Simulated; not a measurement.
# Glassy 69GeO2-31ZnO (mol %) (78 atoms): from LDA to hybrid functionals, part 4 of 4

Wanted: a ladder of functionals for glassy 69GeO2-31ZnO (mol %) (78 atoms) at one geometry.

Kohn-Sham DFT, PBE, PAW (set soft_2), plane waves.

The cell: 20 Ge, 9 Zn and 49 O. The quench rate of 20 K/ps far exceeds what a furnace or splat quench reaches. The starting topology of bonds comes from the classical model. Sampling is at Γ alone, for a cell whose shortest periodic width is 10 Å.

So far. Step 8 (Functional B3LYP): Forces differ from the reference by 157 meV/Å r.m.s., 14 % of their size; the pressure by -2.6 GPa and the gap by +2.0 eV. It took 4.4 min and 18 cycles; the reference's time can't be set against it, since the two runs asked for unlike analyses. Step 9 (Other settings): The program set the tetrahedra aside and kept another filling, so they aren't tested. Forces differ from the reference by 0.009 meV/Å r.m.s., 8.0e-4 % of their size.

## 12. Local order

Bonds and neighbours are counted at the geometry of the runs.

Density 4.09 g/cm³, 14.71 Å³ an atom.

Pair distribution functions g(r), in bins of 0.2 Å:

| r (Å) | total | O-O | O-Ge | O-Zn | Ge-Ge | Ge-Zn | Zn-Zn |
| --- | --- | --- | --- | --- | --- | --- | --- |
| 1.60 | 0.96 | 0.00 | 3.00 | 0.00 | 0.00 | 0.00 | 0.00 |
| 1.80 | 3.20 | 0.00 | 9.42 | 1.18 | 0.00 | 0.00 | 0.00 |
| 2.00 | 1.02 | 0.00 | 0.13 | 6.74 | 0.00 | 0.00 | 0.00 |
| 2.20 | 0.16 | 0.00 | 0.00 | 1.08 | 0.00 | 0.00 | 0.00 |
| 2.40 | 0.13 | 0.13 | 0.16 | 0.17 | 0.00 | 0.00 | 0.00 |
| 2.60 | 0.76 | 1.86 | 0.07 | 0.00 | 0.00 | 0.00 | 0.00 |
| 2.80 | 1.63 | 3.70 | 0.24 | 0.13 | 0.00 | 0.32 | 4.19 |
| 3.00 | 0.87 | 1.61 | 0.10 | 0.11 | 0.51 | 1.35 | 5.18 |
| 3.20 | 0.90 | 0.75 | 0.22 | 0.93 | 2.85 | 3.43 | 1.16 |
| 3.40 | 0.98 | 0.76 | 0.64 | 0.63 | 2.76 | 2.89 | 1.93 |
| 3.60 | 0.66 | 0.55 | 0.65 | 0.72 | 0.90 | 0.99 | 0.91 |
| 3.80 | 0.93 | 0.71 | 1.25 | 1.22 | 0.47 | 0.53 | 0.79 |
| 4.00 | 0.92 | 0.62 | 1.21 | 1.62 | 0.71 | 0.00 | 0.00 |
| 4.20 | 1.17 | 0.71 | 1.89 | 1.48 | 0.39 | 0.72 | 0.00 |
| 4.40 | 1.13 | 0.73 | 1.81 | 1.08 | 0.70 | 1.04 | 0.00 |
| 4.60 | 1.17 | 0.85 | 1.43 | 1.81 | 1.29 | 0.47 | 0.00 |
| 4.80 | 0.96 | 1.02 | 0.85 | 0.94 | 0.99 | 1.08 | 1.46 |
| 5.00 | 0.95 | 1.10 | 0.88 | 0.75 | 0.73 | 1.01 | 1.35 |

Bonds by pair of elements; cutoffs follow the first minimum of g(r), held within bounds set by covalent radii, and pairs that aren't listed don't count as bonded:

| pair A-B | cutoff (Å) | bonds | mean length (Å) | spread (Å) | shortest (Å) | B about A | A about B |
| --- | --- | --- | --- | --- | --- | --- | --- |
| O-Ge | 2.12 | 81 | 1.74 | 0.049 | 1.64 | 1.65 | 4.05 |
| O-Zn | 2.43 | 35 | 2.02 | 0.095 | 1.88 | 0.714 | 3.89 |

How many atoms have how many bonded neighbours:

| element | mean | 2 | 3 | 4 | 5 |
| --- | --- | --- | --- | --- | --- |
| Ge | 4.05 | 0 | 0 | 19 | 1 |
| O | 2.37 | 33 | 14 | 2 | 0 |
| Zn | 3.89 | 0 | 2 | 6 | 1 |

Oxygen atoms by the number of network formers (Si, P, Ge, B, Al, As, Ga) bound to them:

| network formers bound to O | O atoms | per cent |
| --- | --- | --- |
| 0 | 0 | 0 |
| 1 | 17 | 34.7 |
| 2 | 32 | 65.3 |

Network units: each former by its oxygen neighbours and how many of them bridge to another former:

| former | O neighbours | bridging O | atoms |
| --- | --- | --- | --- |
| Ge | 4 | 2 | 3 |
| Ge | 4 | 3 | 10 |
| Ge | 4 | 4 | 6 |
| Ge | 5 | 4 | 1 |

Rings of the network by King's shortest-path rule, up to 12 atoms, one path for each pair of neighbours; H, halogens, alkali and alkaline-earth atoms are left out, and the last column divides by all other atoms, bonded or not:

| ring size (atoms) | rings | per network atom |
| --- | --- | --- |
| 4 | 6 | 0.077 |
| 6 | 10 | 0.128 |
| 8 | 16 | 0.205 |
| 10 | 27 | 0.346 |
| 12 | 21 | 0.269 |

First main peaks of g(r), for some of the pairs, lie near 2.8 Å (O-O), 1.7 Å (O-Ge), 2.0 Å (O-Zn), 3.3 Å (Ge-Ge), 3.3 Å (Ge-Zn) and 2.9 Å (Zn-Zn). Counting bonds as in the table, 95 % of Ge atoms have 4, 67 % of O atoms have 2 and 67 % of Zn atoms have 4 bonded neighbours. Counting bonds to Ge alone, not to Zn, 65 % of the oxygens join two of these atoms and 35 % one. The commonest Ge unit has 4 oxygens, 3 of them shared with other formers (10 of 20 atoms). Rings of 10 atoms are the most common (34 % of those counted); sizes run from 4 to 12, where the search stops.

Local excerpt of 13 atoms (numbers count through the whole input) about Ge5, which has 5 bonded neighbours where the commonest count for Ge is 4; x, y, z are measured from there.

| atom | x | y | z | distance (Å) | bonds | Löwdin charge (e) | Fx | Fy | Fz (eV/Å) |
| --- | --- | --- | --- | --- | --- | --- | --- | --- | --- |
| Ge5 | 0.00 | 0.00 | 0.00 | 0.00 | 5 | 1.56 | 1.44 | 1.32 | 0.60 |
| O32 | -0.20 | 1.75 | 0.14 | 1.77 | 2 | -0.79 | -0.03 | -0.08 | -0.39 |
| O45 | 1.36 | -0.25 | -1.14 | 1.79 | 2 | -0.76 | 0.38 | -1.37 | 0.19 |
| O62 | -1.42 | -0.75 | 0.84 | 1.81 | 4 | -1.00 | -0.51 | -0.14 | 0.60 |
| O49 | 1.13 | -0.11 | 1.47 | 1.86 | 2 | -0.80 | -1.00 | -0.63 | 0.17 |
| O69 | -1.03 | -0.33 | -1.58 | 1.92 | 3 | -0.81 | -0.82 | 0.39 | 0.52 |
| Zn25 | -2.89 | -0.99 | -0.77 | 3.15 | 5 | 1.50 | -0.38 | 0.23 | -0.37 |
| Zn26 | -2.75 | 0.44 | 1.81 | 3.32 | 4 | 1.49 | -0.49 | 1.14 | -0.55 |
| Zn27 | -1.68 | -2.69 | 1.22 | 3.40 | 4 | 1.49 | 0.72 | -0.83 | -0.02 |
| Ge1 | 2.70 | 0.23 | -2.07 | 3.41 | 4 | 1.61 | -0.12 | -0.45 | -0.56 |
| Ge6 | -0.77 | -0.87 | -3.21 | 3.42 | 4 | 1.63 | 1.33 | 0.15 | 0.46 |
| Ge10 | -0.46 | 3.35 | 0.74 | 3.46 | 4 | 1.57 | -1.73 | -1.81 | -2.08 |
| Ge16 | 2.31 | 0.24 | 2.68 | 3.54 | 4 | 1.65 | -0.44 | 0.06 | -3.82 |

The column of bonds counts only the pairs O-Ge within 2.12 Å, O-Zn within 2.43 Å; other neighbours, such as metal atoms beside each other in a compound, aren't counted, and periodic images can show an atom twice.

## 13. Summary of results

```json
{
 "free energy per atom": "-1840.5108 eV/atom",
 "pressure": "6.927 GPa",
 "r.m.s. force component": "1.139 eV/Å",
 "gap (highest filled to lowest empty level)": "1.406 eV",
 "wall time of the 8 DFT runs": "17 min"
}
```

What this shows: In order of size, the gap is 1.30 eV (LDA), 1.36 eV (PBEsol), 1.41 eV (PBE), 1.92 eV (r2SCAN), 3.12 eV (HSE06), 3.37 eV (B3LYP) and 3.87 eV (PBE0). Among the changes of functional, dispersion, potentials or spin set against this reference, functional HSE06 moves the forces most, by 207 meV/Å r.m.s. (18 %). The gap changes by +1.71 eV with HSE06.

The highest filled and lowest empty levels differ by 1.41 eV (at Γ alone); a semilocal functional tends to put such gaps too low. In a disordered cell it changes from sample to sample, and tail or defect levels can set it. Counting bonds as in the table, 95 % of Ge atoms have 4, 67 % of O atoms have 2 and 67 % of Zn atoms have 4 bonded neighbours.

What to keep in mind: The force components of 1.1 eV/Å r.m.s. hold both thermal displacement and the mismatch between the potential that made the cell and DFT. The pressure of 6.9 GPa is that of one thermal frame, in which the classical model's bond lengths enter as well as the volume, without the kinetic term.

Wall times in the study that this comes from, which may hold more runs than are used here (SCF and DOS, Zn9Ge20O49, 78 atoms, k-mesh 1×1×1), all on 4 threads of Intel Xeon 6975P-C (Granite Rapids), shared host:

| level | cutoff | runs | wall time |
| --- | --- | --- | --- |
| PBE | 420 eV | 2 | 18 to 22 s each |
| HSE06 | 420 eV | 1 | 5.7 min |
| r2SCAN | 500 eV | 1 | 39 s |
| LDA | 420 eV | 1 | 17 s |
| PBE0 | 420 eV | 1 | 5.4 min |
| PBEsol | 420 eV | 1 | 18 s |
| B3LYP | 420 eV | 1 | 4.4 min |

[Logs are printed without paths, hosts, clocks, repeated set-up lines and the standing remarks that a program may print on its own settings, such as how far it seeks lower states.]

[Hosts, paths, dates, database ids (printed as entryN), source tags and the programs' standing remarks are cut or masked in the printed files.]
